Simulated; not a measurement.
# CdBr2 (model cell, started as fluorite): following an unstable mode, part 2 of 3

Aim: this structure of CdBr2 (model cell, started as fluorite) is to be tested for unstable modes, and one is followed downhill.

DFT PBEsol, scalar-relativistic, plane waves, norm-conserving pseudopotentials.

So far, highest frequency on the path or at a solved wavevector (cm⁻¹): step 2 (phonons on a q mesh) 158. Also lowest frequency on the path (cm⁻¹): step 2 -110.

The structure was built from a prototype and need not be the compound's stable phase.

## 6. Relaxing from the distorted cell

Starting from the lowest point found, all atoms and the cell are let go, so that strain and other modes of the same symmetry can join in.

Contents of input.yaml:

```yaml
crystal:
  lattice:
    - [0.0, -3.4304715765, -3.4304715765]
    - [0.0, 3.4304715765, -3.4304715765]
    - [6.8609431529, 0.0, 0.0]
  atoms:
    - { symbol: Cd, position: [0.0, 0.0, 0.0] }
    - { symbol: Cd, position: [0.5, 0.5, 0.5] }
    - { symbol: Br, position: [0.0, 0.5, 0.8374515335] }
    - { symbol: Br, position: [0.5, 0.0, 0.1625484665] }
    - { symbol: Br, position: [0.0, 0.5, 0.3374515335] }
    - { symbol: Br, position: [0.5, 0.0, 0.6625484665] }
kpoints:
  mp_grid: { grid: [6, 6, 6] }
hamiltonian:
  xc: pbesol
  pseudopotentials: { kind: nc }
scf:
  occupations: { method: fixed }
output:
  forces: true
  stress: true
  eigenvalues: true
  write_density: true
  write_potential: true
  elf: true
  volumetric_format: npy
relax:
  adjacent_minimum: "off"
  f_tol: 0.002
  max_steps: 120
  cell: { stress_tol: 0.03 }
```

On the command line:

```sh
> dft run input.yaml --threads 4 --pin off --max-ram 7168MiB --backend cpu --events-out ev --progress --plain --runs-dir out
```

Numbers of over 12 decimals in the logs are rounded to 6 here.

The log of the run:

```text
[...]
Crystal: 6 atoms, lattice volume = 161.481 Å³
Basis set: ecut = 1387.780699 eV, 18937 PW (Γ), exchange–correlation on 120×120×180 points (8 copies of the dense FFT grid, shifted against one another)
Bands: 41, of which v1, the nominal top of the filled ones, is band 34 counted from 1 (33 counted from 0)
Symmetry: 16 space group operations
[...]
k-points: 40 of 216
[...]
SCF iter   1: F=—  HF=-11252.120717 eV  |F-HF|=—  |Δ(HF+E_count)|=         —  Δρ=6.37e-2  dr2=5.84e0  ethr=3.10e-3  ⟨swp⟩=6.0  Hψ=6752  notcnv=0  defer=194
[...]
SCF iter   8: F=-11250.020861 eV  HF=-11250.020861 eV  |F-HF|=1.40e-8  |Δ(HF+E_count)|=   5.14e-8  Δρ=2.21e-6  dr2=6.80e-9  ethr=1.47e-10  ⟨swp⟩=20.0  Hψ=17316  notcnv=0
SCF 1 converged in 8 iterations: F = -11250.020861 eV  dr2 = 6.80e-9
relax step   1: F+E_penalty+E_count = -11250.02086148 eV  Δ(F+E_penalty+E_count) = +0.000e0 eV  max|allowed force component| = 9.559e-2 eV/Å  Δτ_max = 0.0000 Å  P = +1.434 GPa  Ω = 161.481 Å³  (8 SCF iters, dr2 threshold 1.00e-7 eV, accepted)
Crystal: 6 atoms, lattice volume = 166.471 Å³
Basis set: ecut = 1387.780699 eV, 19555 PW (Γ), exchange–correlation on 120×120×180 points (8 copies of the dense FFT grid, shifted against one another)
[...]
iter 1 solved again at ethr=8.69e-6 eV; its pass at ethr=3.10e-3 eV (dr2=5.91e-3 eV) is discarded
[...]
SCF iter   6: F=-11250.234573 eV  HF=-11250.234573 eV  |F-HF|=1.85e-7  |Δ(HF+E_count)|=   1.40e-6  Δρ=5.86e-6  dr2=7.41e-8  ethr=8.82e-10  ⟨swp⟩=18.7  Hψ=17118  notcnv=0
SCF 2 converged in 6 iterations: F = -11250.234573 eV  dr2 = 7.41e-8
relax step   2: F+E_penalty+E_count = -11250.23457298 eV  Δ(F+E_penalty+E_count) = -2.137e-1 eV  max|allowed force component| = 1.833e-2 eV/Å  Δτ_max = 0.0144 Å  P = +0.070 GPa  Ω = 166.471 Å³  energy of the carried Pulay correction = -7.913e-4 eV  (6 SCF iters, dr2 threshold 6.00e-7 eV, accepted)
Crystal: 6 atoms, lattice volume = 167.563 Å³
Basis set: ecut = 1387.780699 eV, 19669 PW (Γ), exchange–correlation on 120×120×180 points (8 copies of the dense FFT grid, shifted against one another)
[...]
SCF iter   6: F=-11250.342079 eV  HF=-11250.342079 eV  |F-HF|=1.31e-7  |Δ(HF+E_count)|=   3.18e-7  Δρ=6.47e-6  dr2=7.86e-8  ethr=8.82e-10  ⟨swp⟩=11.8  Hψ=14198  notcnv=0
SCF 3 converged in 6 iterations: F = -11250.342079 eV  dr2 = 7.86e-8
relax step   3: F+E_penalty+E_count = -11250.34207936 eV  Δ(F+E_penalty+E_count) = -1.075e-1 eV  max|allowed force component| = 1.078e-1 eV/Å  Δτ_max = 0.0116 Å  P = -0.051 GPa  Ω = 167.563 Å³  energy of the carried Pulay correction = -9.613e-4 eV  (6 SCF iters, dr2 threshold 6.00e-7 eV, accepted)
[... from here on, the SCF cycles and remarks between the steps are left out ...]
relax step   4: F+E_penalty+E_count = -11250.37918357 eV  Δ(F+E_penalty+E_count) = -3.710e-2 eV  max|allowed force component| = 2.080e-2 eV/Å  Δτ_max = 0.0498 Å  P = +0.056 GPa  Ω = 170.064 Å³  energy of the carried Pulay correction = -1.346e-3 eV  (6 SCF iters, dr2 threshold 6.00e-7 eV, accepted)
relax step   5: F+E_penalty+E_count = -11250.37960210 eV  Δ(F+E_penalty+E_count) = -4.185e-4 eV  max|allowed force component| = 7.100e-3 eV/Å  Δτ_max = 0.0042 Å  P = -0.093 GPa  Ω = 170.455 Å³  energy of the carried Pulay correction = -1.406e-3 eV  (5 SCF iters, dr2 threshold 7.56e-8 eV, accepted)
relax step   6: F+E_penalty+E_count = -11250.37975290 eV  Δ(F+E_penalty+E_count) = -1.508e-4 eV  max|allowed force component| = 7.832e-4 eV/Å  Δτ_max = 0.0007 Å  P = +0.037 GPa  Ω = 169.955 Å³  energy of the carried Pulay correction = -1.330e-3 eV  (5 SCF iters, dr2 threshold 2.17e-8 eV, accepted)
relax step   7: F+E_penalty+E_count = -11250.37975244 eV  Δ(F+E_penalty+E_count) = +4.600e-7 eV  max|allowed force component| = 1.001e-4 eV/Å  Δτ_max = 0.0008 Å  P = +0.004 GPa  Ω = 170.112 Å³  energy of the carried Pulay correction = -1.354e-3 eV  (5 SCF iters, dr2 threshold 4.51e-9 eV, accepted)
relax step   8: F+E_penalty+E_count = -11250.42263601 eV  Δ(F+E_penalty+E_count) = -4.288e-2 eV  max|allowed force component| = 4.620e-4 eV/Å  Δτ_max = 0.0000 Å  P = +0.420 GPa  Ω = 170.112 Å³  stress off target by 1.08e0 GPa  SCF on the basis re-selected at this cell (its energy is not comparable with the rows above)  (6 SCF iters)
relax step   9: F+E_penalty+E_count = -11250.44842982 eV  Δ(F+E_penalty+E_count) = -2.579e-2 eV  max|allowed force component| = 2.098e-3 eV/Å  Δτ_max = 0.0137 Å  P = +0.290 GPa  Ω = 172.497 Å³  energy of the carried Pulay correction = -3.914e-4 eV  (5 SCF iters, dr2 threshold 6.00e-7 eV, accepted)
relax step  10: F+E_penalty+E_count = -11250.47281956 eV  Δ(F+E_penalty+E_count) = -2.439e-2 eV  max|allowed force component| = 5.909e-3 eV/Å  Δτ_max = 0.0190 Å  P = +0.122 GPa  Ω = 175.916 Å³  energy of the carried Pulay correction = -1.119e-3 eV  (5 SCF iters, dr2 threshold 6.00e-7 eV, accepted)
relax step  11: F+E_penalty+E_count = -11250.48313428 eV  Δ(F+E_penalty+E_count) = -1.031e-2 eV  max|allowed force component| = 6.278e-3 eV/Å  Δτ_max = 0.0119 Å  P = -0.002 GPa  Ω = 178.414 Å³  energy of the carried Pulay correction = -1.796e-3 eV  (5 SCF iters, dr2 threshold 4.30e-7 eV, accepted)
relax step  12: F+E_penalty+E_count = -11250.48319172 eV  Δ(F+E_penalty+E_count) = -5.744e-5 eV  max|allowed force component| = 1.138e-3 eV/Å  Δτ_max = 0.0024 Å  P = +0.009 GPa  Ω = 178.618 Å³  energy of the carried Pulay correction = -1.858e-3 eV  (6 SCF iters, dr2 threshold 2.46e-9 eV, accepted)
relax step  13: F+E_penalty+E_count = -11250.50608518 eV  Δ(F+E_penalty+E_count) = -2.289e-2 eV  max|allowed force component| = 1.315e-3 eV/Å  Δτ_max = 0.0000 Å  P = +0.219 GPa  Ω = 178.618 Å³  stress off target by 5.96e-1 GPa  SCF on the basis re-selected at this cell (its energy is not comparable with the rows above)  (6 SCF iters)
relax step  14: F+E_penalty+E_count = -11250.52942195 eV  Δ(F+E_penalty+E_count) = -2.334e-2 eV  max|allowed force component| = 1.346e-2 eV/Å  Δτ_max = 0.0144 Å  P = +0.283 GPa  Ω = 180.878 Å³  energy of the carried Pulay correction = -3.501e-4 eV  (5 SCF iters, dr2 threshold 6.00e-7 eV, accepted)
relax step  15: F+E_penalty+E_count = -11250.54847381 eV  Δ(F+E_penalty+E_count) = -1.905e-2 eV  max|allowed force component| = 5.616e-2 eV/Å  Δτ_max = 0.0063 Å  P = -0.151 GPa  Ω = 184.291 Å³  energy of the carried Pulay correction = -1.033e-3 eV  (5 SCF iters, dr2 threshold 6.00e-7 eV, accepted)
relax step  16: F+E_penalty+E_count = -11250.55760723 eV  Δ(F+E_penalty+E_count) = -9.133e-3 eV  max|allowed force component| = 1.181e-1 eV/Å  Δτ_max = 0.0355 Å  P = +0.317 GPa  Ω = 186.428 Å³  energy of the carried Pulay correction = -1.563e-3 eV  (5 SCF iters, dr2 threshold 2.37e-7 eV, accepted)
relax step  17: F+E_penalty+E_count = -11250.56482036 eV  Δ(F+E_penalty+E_count) = -7.213e-3 eV  max|allowed force component| = 8.349e-4 eV/Å  Δτ_max = 0.0117 Å  P = -0.091 GPa  Ω = 186.811 Å³  energy of the carried Pulay correction = -1.663e-3 eV  (5 SCF iters, dr2 threshold 6.00e-7 eV, accepted)
relax step  18: F+E_penalty+E_count = -11250.56526879 eV  Δ(F+E_penalty+E_count) = -4.484e-4 eV  max|allowed force component| = 3.541e-4 eV/Å  Δτ_max = 0.0029 Å  P = +0.001 GPa  Ω = 186.050 Å³  energy of the carried Pulay correction = -1.453e-3 eV  (5 SCF iters, dr2 threshold 3.11e-8 eV, accepted)
relax step  19: F+E_penalty+E_count = -11250.59465903 eV  Δ(F+E_penalty+E_count) = -2.939e-2 eV  max|allowed force component| = 1.121e-4 eV/Å  Δτ_max = 0.0000 Å  P = +0.258 GPa  Ω = 186.050 Å³  stress off target by 7.00e-1 GPa  SCF on the basis re-selected at this cell (its energy is not comparable with the rows above)  (6 SCF iters)
relax step  20: F+E_penalty+E_count = -11250.61845659 eV  Δ(F+E_penalty+E_count) = -2.380e-2 eV  max|allowed force component| = 1.404e-2 eV/Å  Δτ_max = 0.0109 Å  P = +0.374 GPa  Ω = 187.178 Å³  energy of the carried Pulay correction = -1.485e-4 eV  (5 SCF iters, dr2 threshold 6.00e-7 eV, accepted)
relax step  21: F+E_penalty+E_count = -11250.63739471 eV  Δ(F+E_penalty+E_count) = -1.894e-2 eV  max|allowed force component| = 6.005e-3 eV/Å  Δτ_max = 0.0138 Å  P = +0.098 GPa  Ω = 190.426 Å³  energy of the carried Pulay correction = -5.891e-4 eV  (5 SCF iters, dr2 threshold 6.00e-7 eV, accepted)
relax step  22: F+E_penalty+E_count = -11250.64580088 eV  Δ(F+E_penalty+E_count) = -8.406e-3 eV  max|allowed force component| = 6.491e-4 eV/Å  Δτ_max = 0.0145 Å  P = -0.037 GPa  Ω = 192.930 Å³  energy of the carried Pulay correction = -9.215e-4 eV  (5 SCF iters, dr2 threshold 3.26e-7 eV, accepted)
relax step  23: F+E_penalty+E_count = -11250.64625258 eV  Δ(F+E_penalty+E_count) = -4.517e-4 eV  max|allowed force component| = 5.333e-3 eV/Å  Δτ_max = 0.0004 Å  P = -0.007 GPa  Ω = 192.529 Å³  energy of the carried Pulay correction = -8.651e-4 eV  (6 SCF iters, dr2 threshold 1.28e-8 eV, accepted)
relax step  24: F+E_penalty+E_count = -11250.64623339 eV  Δ(F+E_penalty+E_count) = +1.919e-5 eV  max|allowed force component| = 6.821e-3 eV/Å  Δτ_max = 0.0017 Å  P = +0.022 GPa  Ω = 192.677 Å³  energy of the carried Pulay correction = -8.852e-4 eV  (6 SCF iters, dr2 threshold 1.78e-9 eV, accepted)
relax step  25: F+E_penalty+E_count = -11250.64625308 eV  Δ(F+E_penalty+E_count) = -1.969e-5 eV  max|allowed force component| = 9.806e-6 eV/Å  Δτ_max = 0.0009 Å  P = -0.000 GPa  Ω = 192.653 Å³  energy of the carried Pulay correction = -8.821e-4 eV  (5 SCF iters, dr2 threshold 2.91e-9 eV, accepted)
relax step  26: F+E_penalty+E_count = -11250.66192317 eV  Δ(F+E_penalty+E_count) = -1.567e-2 eV  max|allowed force component| = 1.157e-4 eV/Å  Δτ_max = 0.0000 Å  P = +0.159 GPa  Ω = 192.653 Å³  stress off target by 4.15e-1 GPa  SCF on the basis re-selected at this cell (its energy is not comparable with the rows above)  (6 SCF iters)
relax step  27: F+E_penalty+E_count = -11250.67193622 eV  Δ(F+E_penalty+E_count) = -1.001e-2 eV  max|allowed force component| = 5.090e-4 eV/Å  Δτ_max = 0.0123 Å  P = +0.136 GPa  Ω = 194.584 Å³  energy of the carried Pulay correction = -2.822e-4 eV  (5 SCF iters, dr2 threshold 4.30e-7 eV, accepted)
relax step  28: F+E_penalty+E_count = -11250.67542863 eV  Δ(F+E_penalty+E_count) = -3.492e-3 eV  max|allowed force component| = 1.735e-3 eV/Å  Δτ_max = 0.0169 Å  P = +0.052 GPa  Ω = 197.688 Å³  energy of the carried Pulay correction = -8.346e-4 eV  (6 SCF iters, dr2 threshold 1.70e-7 eV, accepted)
relax step  29: F+E_penalty+E_count = -11250.67547913 eV  Δ(F+E_penalty+E_count) = -5.050e-5 eV  max|allowed force component| = 9.379e-5 eV/Å  Δτ_max = 0.0006 Å  P = +0.010 GPa  Ω = 198.123 Å³  energy of the carried Pulay correction = -9.231e-4 eV  (5 SCF iters, dr2 threshold 1.07e-8 eV, accepted)
relax step  30: F+E_penalty+E_count = -11250.67898036 eV  Δ(F+E_penalty+E_count) = -3.501e-3 eV  max|allowed force component| = 1.174e-4 eV/Å  Δτ_max = 0.0000 Å  P = +0.043 GPa  Ω = 198.123 Å³  stress off target by 1.10e-1 GPa  SCF on the basis re-selected at this cell (its energy is not comparable with the rows above)  (6 SCF iters)
relax step  31: F+E_penalty+E_count = -11250.67983361 eV  Δ(F+E_penalty+E_count) = -8.533e-4 eV  max|allowed force component| = 4.402e-4 eV/Å  Δτ_max = 0.0072 Å  P = +0.017 GPa  Ω = 199.528 Å³  energy of the carried Pulay correction = -1.962e-4 eV  (6 SCF iters, dr2 threshold 3.05e-8 eV, accepted)
relax step  32: F+E_penalty+E_count = -11250.67985522 eV  Δ(F+E_penalty+E_count) = -2.161e-5 eV  max|allowed force component| = 2.504e-4 eV/Å  Δτ_max = 0.0041 Å  P = +0.004 GPa  Ω = 200.353 Å³  energy of the carried Pulay correction = -3.214e-4 eV  (6 SCF iters, dr2 threshold 3.61e-9 eV, accepted)
[...]
SCF iter   6: F=-11250.680333 eV  HF=-11250.680333 eV  |F-HF|=1.46e-11  |Δ(HF+E_count)|=  1.64e-11  Δρ=4.44e-8  dr2=2.59e-12  ethr=1.00e-12  ⟨swp⟩=7.0  Hψ=8789  notcnv=0
SCF 33 converged in 6 iterations: F = -11250.680333 eV  dr2 = 2.59e-12
relax step  33: F+E_penalty+E_count = -11250.68033300 eV  Δ(F+E_penalty+E_count) = -4.778e-4 eV  max|allowed force component| = 2.516e-4 eV/Å  Δτ_max = 0.0000 Å  P = +0.007 GPa  Ω = 200.353 Å³  stress off target by 1.81e-2 GPa  SCF on the basis re-selected at this cell (its energy is not comparable with the rows above)  (6 SCF iters)
[...]
SCF converged after 6 iterations
Free energy (F): -11250.680333 eV
[...]
Internal energy: -11250.680333 eV  (E = F + TS)
E sigma→0 (E₀):  -11250.680333 eV
Fermi energy:    2.732971 eV
[...]
--- Forces (eV/Å), atoms counted from 1 ---
  atom   1  Cd    -0.00000000     0.00000000     0.00000000
  atom   2  Cd     0.00000000    -0.00000000    -0.00000000
  atom   3  Br    -0.00025163    -0.00000000    -0.00000000
  atom   4  Br     0.00025163    -0.00000000    -0.00000000
  atom   5  Br    -0.00025163     0.00000000     0.00000000
  atom   6  Br     0.00025163     0.00000000     0.00000000
  max |Σ_I F_I| component: 5.55e-17 eV/Å
--- Stress (GPa, compression-positive) ---
        0.018057       0.000000      -0.000000
        0.000000       0.002099       0.000000
       -0.000000       0.000000       0.002099
  P = ⅓ Tr σ = 0.0074 GPa (0.074 kbar)
--- Band table (eV; the first three rows and the last of 40) ---
  k-point 0: bands = [... 30 lower, 2.3337, 2.4695, 2.7330, 2.7330, 5.1458, 6.5819, 7.7333, 7.8428, ... 3 higher]
  k-point 1: bands = [... 30 lower, 2.3625, 2.3993, 2.7175, 2.7175, 5.2411, 6.4678, 7.7503, 7.8567, ... 3 higher]
  k-point 2: bands = [... 30 lower, 2.4252, 2.4252, 2.6787, 2.6787, 5.4932, 6.1844, 7.7935, 7.8662, ... 3 higher]
  k-point 39: bands = [... 30 lower, 1.5344, 1.5344, 1.6884, 1.6884, 7.6016, 7.6016, 8.4518, 8.4518, ... 3 higher]
--- Relaxed structure (27 steps of the walk, 27 accepted, 6 SCFs on fresh bases) ---
  F+E_penalty+E_count = -11250.68033300 eV   max|allowed force component| = 2.516e-4 eV/Å   (the final SCF, on the basis selected at the relaxed cell)
  cell:  # Å, volume = 200.3529 Å³
    - [5.418168223822892e-17, -2.913889, -2.913889]
    - [5.41816822382286e-17, 2.913889, -2.913889]
    - [11.798311, 0, -1.0836336447487808e-16]
  atoms:
    - { symbol: Cd, position: [0, 0, 0] }
    - { symbol: Cd, position: [0.5, 0.5, 0.5] }
    - { symbol: Br, position: [0.0, 0.5, 0.865045] }
    - { symbol: Br, position: [0.5, 0.0, 0.134955] }
    - { symbol: Br, position: [0.0, 0.5, 0.365045] }
    - { symbol: Br, position: [0.5, 0.0, 0.634955] }
```

The job ended after 14 min (4 threads of Arm Neoverse V2, shared host; peak memory 2.1 GiB).

Relaxation path (22 of 33):

| step | energy less that of the first step (eV) | largest force component (eV/Å) | pressure (GPa) | volume (Å³) |
| --- | --- | --- | --- | --- |
| 1 | 0.0000 | 0.0956 | 1.43 | 161.48 |
| 3 | -0.3212 | 0.1078 | -0.05 | 167.56 |
| 4 | -0.3583 | 0.0208 | 0.06 | 170.06 |
| 6 | -0.3589 | 0.0008 | 0.04 | 169.96 |
| 7 | -0.3589 | 0.0001 | 0.00 | 170.11 |
| 9 | -0.4276 | 0.0021 | 0.29 | 172.50 |
| 10 | -0.4520 | 0.0059 | 0.12 | 175.92 |
| 12 | -0.4623 | 0.0011 | 0.01 | 178.62 |
| 13* | -0.4852 | 0.0013 | 0.22 | 178.62 |
| 15 | -0.5276 | 0.0562 | -0.15 | 184.29 |
| 16 | -0.5367 | 0.1181 | 0.32 | 186.43 |
| 18 | -0.5444 | 0.0004 | 0.00 | 186.05 |
| 19* | -0.5738 | 0.0001 | 0.26 | 186.05 |
| 21 | -0.6165 | 0.0060 | 0.10 | 190.43 |
| 22 | -0.6249 | 0.0006 | -0.04 | 192.93 |
| 24 | -0.6254 | 0.0068 | 0.02 | 192.68 |
| 25 | -0.6254 | 0.0000 | 0.00 | 192.65 |
| 27 | -0.6511 | 0.0005 | 0.14 | 194.58 |
| 28 | -0.6546 | 0.0017 | 0.05 | 197.69 |
| 30* | -0.6581 | 0.0001 | 0.04 | 198.12 |
| 31 | -0.6590 | 0.0004 | 0.02 | 199.53 |
| 33* | -0.6595 | 0.0003 | 0.01 | 200.35 |

Relaxation steps marked * repeat the geometry before them on a plane-wave basis chosen anew for their cell, so energy and pressure can jump there. Other such steps can lie between the rows shown.

Forces are held to the 16 operations that the run works with; a distortion that breaks them can't arise in this run.

| cell as run | before | after | change |
| --- | --- | --- | --- |
| a (Å) | 4.851 | 4.121 | -15.1 % |
| b (Å) | 4.851 | 4.121 | -15.1 % |
| c (Å) | 6.861 | 11.798 | +72.0 % |
| volume (Å³/atom) | 26.91 | 33.39 | +24.1 % |

The atoms that moved most (Å, as changes of fractional coordinates times the final cell):

| atom | dx | dy | dz | length |
| --- | --- | --- | --- | --- |
| Br3 | 0.326 | 0.000 | 0.000 | 0.326 |
| Br6 | -0.326 | 0.000 | 0.000 | 0.326 |
| Br4 | -0.326 | 0.000 | 0.000 | 0.326 |
| Br5 | 0.326 | 0.000 | 0.000 | 0.326 |

This step gave:

```
pressure          : 0.007419 GPa
gap on the k-mesh : 2.413 eV
volume per atom   : 33.39 Å³
```

Valence density in the ac plane at fractional y = 0.500, with atoms of Cd and Br within 0.2 Å of it. It is the smooth field of the valence electrons, not physical close to the nuclei.

Ten steps, logarithmic in the rise over the least value, from '0' (0 e/Å³) to '9' (14 e/Å³), each cell a mean:
```
22110000000112
44321000001234
24432100012443
24432100012443
44321000001244
22110000000112
00000000000000
00000000000000
00000000000000
00001122210000
00013578642100
01125899973210
22224799963222
44332355432344
34432111112443
24432100012343
44321000001234
22110000000112
00000000000000
00000000000000
00000000000000
00000000000000
00000000000000
00000000000000
```
Columns run along a (4.1 Å), rows up along c (11.8 Å). Atoms in or near the plane, at fractional coordinates: Cd at (0.50, 0.50), Br at (0.00, 0.87), Br at (0.00, 0.37).

(Continued in part 3 of 3.)

[Logs are printed without paths, hosts, clocks, repeated set-up lines and the standing remarks that a program may print on its own settings, such as how far it seeks lower states.]

[Hosts, paths, dates, database ids (printed as entryN), source tags and the programs' standing remarks are cut or masked in the printed files.]
